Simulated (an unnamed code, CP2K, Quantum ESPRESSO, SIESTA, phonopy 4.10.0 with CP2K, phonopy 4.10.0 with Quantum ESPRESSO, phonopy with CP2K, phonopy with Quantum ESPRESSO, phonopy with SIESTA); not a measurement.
# TaAl (Pm-3m): zone-centre modes from displaced atoms

Wanted: relaxed cell and Γ modes of TaAl (Pm-3m), from more than one program.

Program: Quantum ESPRESSO 7.5. Level of theory: DFT PBE, scalar-relativistic, plane waves, SSSP efficiency pseudopotentials (first level). Results are calculated unless marked as measured.

Most raw output is cut from this account.

The structure was built from a prototype and need not be the compound's stable phase.

### 1. The structure

The structure is cubic, space group Pm-3m (No. 221). The conventional cell has a = 3.200 Å, b = 3.200 Å, c = 3.200 Å, α = 90.00°, β = 90.00°, γ = 90.00°. Al has 8 Ta at 2.77 Å nearest. Nearest to Ta lie 8 Al at 2.77 Å. Farther neighbours are not listed.

### 2. A first look

A cheap run with smearing and empty bands tells whether the crystal has a gap, which sets the smearing width and the k meshes later on.

This step: DFT PBE, scalar-relativistic, plane waves, PAW; PAW set soft_1 (unnamed code).

input.yaml reads:

```yaml
crystal:
  lattice:
    - [3.20022785, 0.0, 0.0]
    - [0.0, 3.20022785, 0.0]
    - [0.0, 0.0, 3.20022785]
  atoms:
    - { symbol: Al, position: [0.0, 0.0, 0.0] }
    - { symbol: Ta, position: [0.5, 0.5, 0.5] }
kpoints:
  mp_grid: { grid: [6, 6, 6] }
hamiltonian:
  xc: pbe
  pseudopotentials: { kind: paw, paw: { folder: soft_1 } }
scf:
  occupations: { method: gaussian, width: 0.1 }
output:
  forces: true
  stress: true
  eigenvalues: true
```

Launch:

```bash
> dft run input.yaml --threads 4 --pin off --max-ram 9216MiB --backend cpu --events-out ev --progress --plain --runs-dir out
```

The job ended after 0.48 s (4 threads of Arm Neoverse V1, shared host; peak memory 0.23 GiB).

Numbers from this step:

- pressure: 3.733 GPa
- volume per atom: 16.39 Å³
- gap on the k-mesh: 0 eV

No gap opens on this mesh, so smearing is kept; the start stands at 3.7 GPa.

### 3. Relaxing the cell, Quantum ESPRESSO PBE

A level has its own equilibrium cell, which is sought here; levels that aren't relaxed below take the first one's cell. Plane waves with SSSP efficiency potentials: the basis doesn't move with the atoms and converges with the cutoff.

This step: DFT PBE, scalar-relativistic, plane waves, SSSP efficiency pseudopotentials (Quantum ESPRESSO 7.5).

relax.py reads:

```python
import os
import numpy as np
from ase.io import read, write
from ase.calculators.espresso import Espresso, EspressoProfile
from ase.constraints import FixSymmetry
from ase.optimize import BFGS
from ase.filters import FrechetCellFilter

def calculator(label):
    return Espresso(profile=EspressoProfile(command='mpirun -n 4 pw.x -nk 4', pseudo_dir=os.path.abspath('pseudo')), directory=label,
                    pseudopotentials={'Al': 'Al.upf', 'Ta': 'Ta.upf'}, kpts=(14, 14, 14),
                    input_data=dict(ecutwfc=61.0, ecutrho=488.0, occupations='smearing', smearing='fd', degauss=0.00735, conv_thr=1e-10,
                                    mixing_beta=0.7, electron_maxstep=200, tprnfor=True, tstress=True, disk_io='none'))

atoms = read('POSCAR')
atoms.set_constraint(FixSymmetry(atoms, symprec=1e-3))
atoms.calc = calculator('relax')
opt = BFGS(FrechetCellFilter(atoms), trajectory='relax.traj')
if not opt.run(fmax=0.002, steps=80):
    raise RuntimeError('relaxation not converged')
print('cell', atoms.cell.cellpar().round(4), 'volume per atom', round(atoms.get_volume() / len(atoms), 4))
```

POSCAR reads:

```
Al Ta
 1.0000000000000000
     3.2002278500000001    0.0000000000000000    0.0000000000000000
     0.0000000000000000    3.2002278500000001    0.0000000000000000
     0.0000000000000000    0.0000000000000000    3.2002278500000001
 Al  Ta 
   1   1
Direct
  0.0000000000000000  0.0000000000000000  0.0000000000000000
  0.5000000000000000  0.5000000000000000  0.5000000000000000
```

Launch:

```bash
> python relax.py
```

Step by step:

```
step  energy less that of the first step (eV)  volume (Å³)
   1                                   0.0000        32.78
   2                                  -0.0054        33.05
   3                                  -0.0093        33.55
   4                                  -0.0093        33.56
```

```
conventional cell, symmetrised  before  after  change
                         a (Å)   3.200  3.226  +0.8 %
                         b (Å)   3.200  3.226  +0.8 %
                         c (Å)   3.200  3.226  +0.8 %
              volume (Å³/atom)   16.39  16.78  +2.4 %
```

The relaxed structure:

```xyz
2
Lattice="3.2257 0.0000 0.0000 0.0000 3.2257 0.0000 0.0000 0.0000 3.2257" Properties=species:S:1:pos:R:3 pbc="T T T"
Al    0.0000    0.0000    0.0000
Ta    1.6129    1.6129    1.6129
```

Numbers from this step:

| Quantity | Value |
| --- | --- |
| volume per atom | 16.78 Å³ |

The cutoff is raised for this step, since the stress converges more slowly than the forces and a low one would shrink the cell.

### 4. Displaced cells, Quantum ESPRESSO PBE (own cell)

At the zone centre all cells move alike, so single atoms of the unit cell are moved, by 0.01 Å along the few directions that symmetry leaves unlike.

forces.py reads:

```python
import os
import numpy as np
from ase.io import read, write
from ase.calculators.espresso import Espresso, EspressoProfile
from glob import glob

def calculator(label):
    return Espresso(profile=EspressoProfile(command='mpirun -n 4 pw.x -nk 4', pseudo_dir=os.path.abspath('pseudo')), directory=label,
                    pseudopotentials={'Al': 'Al.upf', 'Ta': 'Ta.upf'}, kpts=(14, 14, 14),
                    input_data=dict(ecutwfc=45.0, ecutrho=360.0, occupations='smearing', smearing='fd', degauss=0.00735, conv_thr=1e-10,
                                    mixing_beta=0.7, electron_maxstep=200, tprnfor=True, tstress=False, disk_io='none'))

forces = []
for name in sorted(glob('POSCAR-*')):
    atoms = read(name, format='vasp')
    atoms.calc = calculator(name.replace('POSCAR', 'disp'))
    forces.append(atoms.get_forces())
    print(name, 'energy', round(atoms.get_potential_energy(), 6), 'eV  largest force', round(float(abs(forces[-1]).max()), 5), 'eV/A', flush=True)
np.save('forces.npy', np.array(forces))
```

POSCAR reads:

```
Al Ta
 1.0000000000000000
     3.2257056999999998    0.0000000000000000    0.0000000000000000
     0.0000000000000000    3.2257056999999998    0.0000000000000000
     0.0000000000000000    0.0000000000000000    3.2257056999999998
 Al  Ta 
   1   1
Direct
  0.0000000000000000  0.0000000000000000  0.0000000000000000
  0.5000000000000000  0.5000000000000000  0.5000000000000000
```

displace.py reads:

```python
import phonopy
from phonopy.interface.calculator import read_crystal_structure, write_supercells_with_displacements

cell, info = read_crystal_structure('POSCAR', interface_mode='vasp')
ph = phonopy.Phonopy(cell, supercell_matrix=[1, 1, 1], primitive_matrix='P')
ph.generate_displacements(distance=0.01)
write_supercells_with_displacements('vasp', ph.supercell, ph.supercells_with_displacements)
ph.save('phonopy_disp.yaml')
print(len(ph.supercells_with_displacements), 'displaced supercells of', len(ph.supercell), 'atoms')
```

Launch:

```bash
> python displace.py
> python forces.py
```

The largest force component is 0.070 eV/Å. The forces are taken at 45 Ry, well under the cutoff of the relaxation, so they carry a larger basis error.

### 5. Force constants by phonopy, Quantum ESPRESSO PBE (own cell)

Forces over shifts give the constants, symmetry fills in the rest, and the drift of the forces is removed so that the acoustic modes vanish at Γ.

phonons.py reads:

```python
import numpy as np
import phonopy

ph = phonopy.load('phonopy_disp.yaml', produce_fc=False, is_nac=False)
f = np.load('forces.npy')
ph.forces = f - f.mean(axis=1, keepdims=True)
ph.produce_force_constants()
ph.symmetrize_force_constants()
ph.run_qpoints([[0, 0, 0]])
print('THz', np.round(ph.qpoints.frequencies[0], 3))
ph.set_irreps([0, 0, 0], degeneracy_tolerance=0.05)
ph.show_irreps()
```

Launch:

```bash
> python phonons.py
```

Numbers from this step:

- highest optical zone-centre mode (no LO-TO term): 285.7 cm⁻¹
- lowest optical zone-centre mode: 285.7 cm⁻¹

No LO-TO term; unit eigenvectors of the mass-weighted matrix. The modes at Γ (shares of kinetic energy by element, %):

```
mode  frequency (cm⁻¹)  symmetry  Al %  Ta %
   1               0.0       T1u    13    87
   2               0.0       T1u    13    87
   3               0.0       T1u    13    87
   4             285.7       T1u    87    13
   5             285.7       T1u    87    13
   6             285.7       T1u    87    13
```

Displacements in mode 5 (285.7 cm⁻¹), the largest set to 1:
```
Al1  0.00  0.00  1.00
Ta2  0.00  0.00 -0.15
```

The lowest optical mode at Γ lies at 286 cm⁻¹.

### 6. Relaxing the cell, CP2K PBE DZVP-MOLOPT-SR-GTH

A level has its own equilibrium cell, which is sought here; levels that aren't relaxed below take the first one's cell. Gaussian orbitals (DZVP-MOLOPT-SR-GTH) carry the states and a plane-wave grid the density; both limit the forces.

This step: DFT PBE, Gaussian and plane waves, DZVP-MOLOPT-SR-GTH basis, GTH pseudopotentials (CP2K 2026.2).

relax.py reads:

```python
import os
import numpy as np
from ase.io import read, write
from ase.units import Rydberg
from ase.calculators.cp2k import CP2K
from ase.constraints import FixSymmetry
from ase.optimize import BFGS
from ase.filters import FrechetCellFilter

INP = '''&FORCE_EVAL
 &DFT
  &XC
   &XC_FUNCTIONAL PBE
   &END
  &END
  &MGRID
   REL_CUTOFF 60
  &END
  &QS
   EPS_DEFAULT 1E-12
  &END
  &KPOINTS
   SCHEME MONKHORST-PACK 14 14 14
   GAMMA_CENTERED T
  &END
  &SCF
   EPS_SCF 2E-8
   SCF_GUESS ATOMIC
   ADDED_MOS 8
   &DIAGONALIZATION
   &END
   &MIXING
    METHOD BROYDEN_MIXING
    ALPHA 0.2
    NBUFFER 10
   &END
   &SMEAR
    METHOD FERMI_DIRAC
    ELECTRONIC_TEMPERATURE 1160
   &END
  &END
 &END
&END'''

def calculator(label):
    return CP2K(command='mpirun -n 4 cp2k.psmp -s', label=label, xc=None, basis_set='DZVP-MOLOPT-SR-GTH', basis_set_file='BASIS_MOLOPT',
                potential_file='GTH_POTENTIALS', pseudo_potential='GTH-PBE', cutoff=800 * Rydberg, max_scf=200,
                stress_tensor=True, print_level='MEDIUM', inp=INP)

atoms = read('POSCAR')
atoms.set_constraint(FixSymmetry(atoms, symprec=1e-3))
atoms.calc = calculator('relax')
opt = BFGS(FrechetCellFilter(atoms), trajectory='relax.traj')
if not opt.run(fmax=0.002, steps=80):
    raise RuntimeError('relaxation not converged')
print('cell', atoms.cell.cellpar().round(4), 'volume per atom', round(atoms.get_volume() / len(atoms), 4))
```

POSCAR is that of step 4.

Launch:

```bash
> python relax.py
```

No atom moved by 0.005 Å in the relaxation.

Numbers from this step:

```yaml
volume_per_atom: 16.75 Å³
```

Its volume is 0.2 % below that of the first level.

### 7. Forces on displaced atoms, CP2K PBE DZVP-MOLOPT-SR-GTH (own cell)

forces.py reads:

```python
import os
import numpy as np
from ase.io import read, write
from ase.units import Rydberg
from ase.calculators.cp2k import CP2K
from glob import glob

INP = '''&FORCE_EVAL
 &DFT
  &XC
   &XC_FUNCTIONAL PBE
   &END
  &END
  &MGRID
   REL_CUTOFF 60
  &END
  &QS
   EPS_DEFAULT 1E-12
  &END
  &KPOINTS
   SCHEME MONKHORST-PACK 14 14 14
   GAMMA_CENTERED T
  &END
  &SCF
   EPS_SCF 2E-8
   SCF_GUESS ATOMIC
   ADDED_MOS 8
   &DIAGONALIZATION
   &END
   &MIXING
    METHOD BROYDEN_MIXING
    ALPHA 0.2
    NBUFFER 10
   &END
   &SMEAR
    METHOD FERMI_DIRAC
    ELECTRONIC_TEMPERATURE 1160
   &END
  &END
 &END
&END'''

def calculator(label):
    return CP2K(command='mpirun -n 4 cp2k.psmp -s', label=label, xc=None, basis_set='DZVP-MOLOPT-SR-GTH', basis_set_file='BASIS_MOLOPT',
                potential_file='GTH_POTENTIALS', pseudo_potential='GTH-PBE', cutoff=800 * Rydberg, max_scf=200,
                stress_tensor=False, print_level='MEDIUM', inp=INP)

forces = []
for name in sorted(glob('POSCAR-*')):
    atoms = read(name, format='vasp')
    atoms.calc = calculator(name.replace('POSCAR', 'disp'))
    forces.append(atoms.get_forces())
    print(name, 'energy', round(atoms.get_potential_energy(), 6), 'eV  largest force', round(float(abs(forces[-1]).max()), 5), 'eV/A', flush=True)
    atoms.calc.close()
np.save('forces.npy', np.array(forces))
```

POSCAR reads:

```
Al Ta
 1.0000000000000000
     3.2236640999999993    0.0000000000000000    0.0000000000000000
     0.0000000000000000    3.2236640999999993    0.0000000000000000
     0.0000000000000000    0.0000000000000000    3.2236640999999993
 Al  Ta 
   1   1
Direct
  0.0000000000000000  0.0000000000000000  0.0000000000000000
  0.5000000000000000  0.5000000000000000  0.5000000000000000
```

displace.py is that of step 4.

Launch:

```bash
> python displace.py
> python forces.py
```

Worked out from the results:

* net force left over, by displaced cell: 0, 2.00e-5 eV/Å

The largest force component is 0.070 eV/Å.

### 8. From forces to phonons, CP2K PBE DZVP-MOLOPT-SR-GTH (own cell)

phonons.py is that of step 5.

Launch:

```bash
> python phonons.py
```

Numbers from this step:

```
highest optical zone-centre mode (no LO-TO term) : 283.9 cm⁻¹
lowest optical zone-centre mode                  : 283.9 cm⁻¹
```

No LO-TO term; unit eigenvectors of the mass-weighted matrix. Modes at Γ, with each element's share of the kinetic energy:

```
mode  frequency (cm⁻¹)  symmetry  Al %  Ta %
   1               0.0       T1u    13    87
   2               0.0       T1u    13    87
   3               0.0       T1u    13    87
   4             283.9       T1u    87    13
   5             283.9       T1u    87    13
   6             283.9       T1u    87    13
```

The highest optical mode goes from 285.7 cm⁻¹ in the first level to 283.9 cm⁻¹, in a cell 0.2 % smaller.

### 9. Side by side: Quantum ESPRESSO PBE SSSP efficiency 45 (own cell) and CP2K PBE DZVP-MOLOPT-SR-GTH 800 (own cell)

Modes are matched by rank at each shared wavevector, so modes of unlike symmetry can be paired where their order differs.

Worked out from the results:

```yaml
root_mean_square_difference: 1.76 cm⁻¹
largest_difference: 1.76 cm⁻¹
```

Mode numbers are those of the first run; the acoustic modes at Γ are left out. Frequencies side by side, by row:

```
q (reciprocal lattice)  mode  Quantum ESPRESSO PBE SSSP efficiency 45 (own cell) (cm⁻¹)  CP2K PBE DZVP-MOLOPT-SR-GTH 800 (own cell) (cm⁻¹)
                 0 0 0     4                                                      285.7                                              283.9
                 0 0 0     5                                                      285.7                                              283.9
                 0 0 0     6                                                      285.7                                              283.9
```

The largest difference on the solved modes is 1.76 cm⁻¹, 0.62 % of the first level's highest frequency.

### 10. Relaxing the cell, SIESTA PBE DZP

A level has its own equilibrium cell, which is sought here; levels that aren't relaxed below take the first one's cell. Strictly confined atomic orbitals (DZP) keep the basis small; forces then carry an error of the basis and a ripple from the real-space grid.

This step: DFT PBE, numerical atomic orbitals (DZP), PseudoDojo norm-conserving pseudopotentials converted to PSML (SIESTA 5.4.2).

relax.py reads:

```python
import os
import numpy as np
from ase.io import read, write
from ase.units import Rydberg
from ase.calculators.siesta import Siesta
from ase.calculators.siesta.parameters import Species
from ase.constraints import FixSymmetry
from ase.optimize import BFGS
from ase.filters import FrechetCellFilter

def calculator(label):
    return Siesta(label='siesta', directory=label, command='mpirun -n 4 siesta < PREFIX.fdf > PREFIX.out', xc='PBE', basis_set='DZP',
                  energy_shift=0.002 * Rydberg, mesh_cutoff=800 * Rydberg, spin='non-polarized', pseudo_path=os.path.abspath('pseudo'), symlink_pseudos=True,
                  species=[Species(symbol=e, basis_set='DZP', pseudopotential=e + '.psml') for e in ['Al', 'Ta']],
                  fdf_arguments={'kgrid.MonkhorstPack': ['14 0 0 0.0', '0 14 0 0.0', '0 0 14 0.0'], 'SCF.DM.Tolerance': 1e-6, 'MaxSCFIterations': 200, 'SCF.MustConverge': True,
                                 'ElectronicTemperature': '0.1 eV', 'SCF.Mixer.Weight': 0.2, 'SCF.Mixer.History': 8, 'Diag.ParallelOverK': True,
                                 'Grid.CellSampling': ['0.5 0.5 0.0', '0.5 0.0 0.5', '0.0 0.5 0.5']})

atoms = read('POSCAR')
atoms.set_constraint(FixSymmetry(atoms, symprec=1e-3))
atoms.calc = calculator('relax')
opt = BFGS(FrechetCellFilter(atoms), trajectory='relax.traj')
if not opt.run(fmax=0.002, steps=80):
    raise RuntimeError('relaxation not converged')
print('cell', atoms.cell.cellpar().round(4), 'volume per atom', round(atoms.get_volume() / len(atoms), 4))
```

POSCAR reads:

```
Al Ta
 1.0000000000000000
     3.2257056999999998    0.0000000000000000    0.0000000000000000
     0.0000000000000000    3.2257056999999998    0.0000000000000000
     0.0000000000000000    0.0000000000000000    3.2257056999999998
 Al  Ta 
   1   1
Direct
  0.0000000000000000  0.0000000000000000  0.0000000000000000
  0.5000000000000000  0.5000000000000000  0.5000000000000000
```

Launch:

```bash
> python relax.py
```

No atom moved by 0.005 Å in the relaxation.

Numbers from this step:

* volume per atom: 16.77 Å³

Its volume is 0.1 % below that of the first level.

(Continued in part 2 of 2.)

[Host names and launcher messages were left out of these logs when they were recorded.]

[Logs are printed without paths, hosts, clocks, repeated set-up lines and the standing remarks that a program may print on its own settings, such as how far it seeks lower states.]

[Hosts, paths, dates, database ids (printed as entryN), source tags and the programs' standing remarks are cut or masked in the printed files.]
